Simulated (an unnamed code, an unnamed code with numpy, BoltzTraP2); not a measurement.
# Calculated records

## CsKF2 (invented, CuAu-ordered zincblende type): polar coupling, polarons and model mobilities

It takes space group P-4m2 (No. 115, tetragonal). Conventional cell: a = 4.447 Å, b = 4.447 Å, c = 6.296 Å, α = 90.00°, β = 90.00°, γ = 90.00°. Nearest to K lie 4 F at 2.61 Å. Cs has 4 F at 2.84 Å nearest. Nearest to F lie 2 K at 2.61 Å and 2 Cs at 2.84 Å. Farther neighbours and most contacts between anions are not listed.

```yaml
method: DFT PBE, scalar-relativistic, plane waves, PAW
program: the unnamed code and the unnamed code with numpy post-processing
settings_of_one_run: cutoff 420 eV, 6×6×4 k-mesh, fixed occupations
cost: 3 runs, 2.2 min in all on 2 threads of Arm Neoverse V2, shared host (the runs of this entry)
notes: The structure was built from a prototype and need not be the compound’s stable phase. The continuum model cannot tell whether a carrier traps itself on a few atoms, as holes do in many halides and oxides. These are closed-form models on parabolic, isotropic bands, good for trends. They leave out intervalley, optical deformation and piezoelectric scattering, so where polar coupling is weak the mobilities can be several times too high, for holes up to ten times. Semilocal functionals usually give gaps that are too small, and light masses that are too light along with them. Spin–orbit coupling is left out, which can shift and split bands of the heavier elements. The structure was built on a prototype and is not known to exist; its stability against other structures was not tested.
electron_polaron: α = 4.77, binding 166 meV, Hellwarth mobility (polar modes) 4.59 cm²/Vs at 300 K
hole_polaron: α = 13, binding 670 meV, Hellwarth mobility (polar modes) 0.042 cm²/Vs at 300 K
```

The electron couples with intermediate strength. The hole couples strongly (α over 6): the continuum model fails near the lattice spacing, and a small polaron is likely.

[Launcher and loader lines and one remark on files are left out of these logs.]

[Logs are printed without paths, hosts, clocks, repeated set-up lines and the standing remarks that a program may print on its own settings, such as how far it seeks lower states.]

[Hosts, paths, dates, database ids (printed as entryN), source tags and the programs' standing remarks are cut or masked in the printed files.]
